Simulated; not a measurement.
## Ga(1−x)In(x)As (zinc blende start): first cell vector against x, fitted and tested on a withheld row

System: Ga(1−x)In(x)As (zinc blende start). Ordered cells of 8 atoms, one for each x, each relaxed inside the symmetry of its start. From the study “Ga(1−x)In(x)As (zinc blende start): ordered cells across the composition range”.

Method: DFT LDA, scalar-relativistic, plane waves, PAW; PAW set soft_1. Settings shared by all rows: cutoff 420 eV, 6×6×6 k-mesh. The PAW files were made for PBE; the program adapts parts of them to the functional of the run, but their partial waves stay those of PBE, an approximation that was not tested in this session.

One ordering for each x.

Computed values, one withheld:

| x | first cell vector (Å) |
| --- | --- |
| 0 | 5.6033 |
| 0.25 | 5.7107 |
| 0.5 | ? |
| 0.75 | 5.9199 |
| 1 | 6.0255 |

**Question.** Fit the rows given and predict the first cell vector at x = 0.5.

**Law.** Alloy properties are written as the straight line between the end members (for lattice constants, Vegard's rule) less a bowing term b x (1 − x). In symbols, y = c0 (1 − x) + c1 x − c2 x (1 − x), with first cell vector in Å.

**Fit.** Least squares on 4 rows gives c0 = 5.60368, c1 = 6.02512 and c2 = -0.0048.

| x | computed | fit | computed − fit |
| --- | --- | --- | --- |
| 0 | 5.6033 | 5.60368 | -0.00038 |
| 0.25 | 5.7107 | 5.70994 | 0.00076 |
| 0.75 | 5.9199 | 5.92066 | -0.00076 |
| 1 | 6.0255 | 6.02512 | 0.00038 |

The bowing parameter is b = c2 = -0.0048 Å; at x = 0.5 it moves the value by 0.021 % from the straight line.

**Prediction.** At x = 0.5 the law predicts 5.81560 Å. The computed value is 5.8002 Å, 0.01540 below the prediction (0.3 % of it). The row lies between fitted rows, so this is an interpolation.

So the prediction fails: the law follows the fitted rows but not this one.

Wall times in the study that this comes from, which may hold more runs than are used here (LDA, 8 atoms, k-mesh 6×6×6, cutoff 420 eV), all on 8 threads of Arm Neoverse V2, shared host:

| run | formula | runs | wall time |
| --- | --- | --- | --- |
| cell relaxation | GaAs | 2 | 5.5 to 8.2 s each |
| DFPT phonons | GaAs | 1 | 41 s |
| cell relaxation | InAs | 2 | 8.4 to 8.5 s each |
| DFPT phonons | InAs | 1 | 53 s |
| cell relaxation | InGaAs2 | 2 | 8.4 to 24 s each |
| DFPT phonons | InGaAs2 | 1 | 2.8 min |
| cell relaxation | InGa3As4 | 2 | 5.3 to 13 s each |
| DFPT phonons | InGa3As4 | 1 | 2 min |
| cell relaxation | In3GaAs4 | 2 | 6.9 to 11 s each |
| DFPT phonons | In3GaAs4 | 1 | 2.2 min |

[Hosts, paths, dates, database ids (printed as entryN), source tags and the programs' standing remarks are cut or masked in the printed files.]
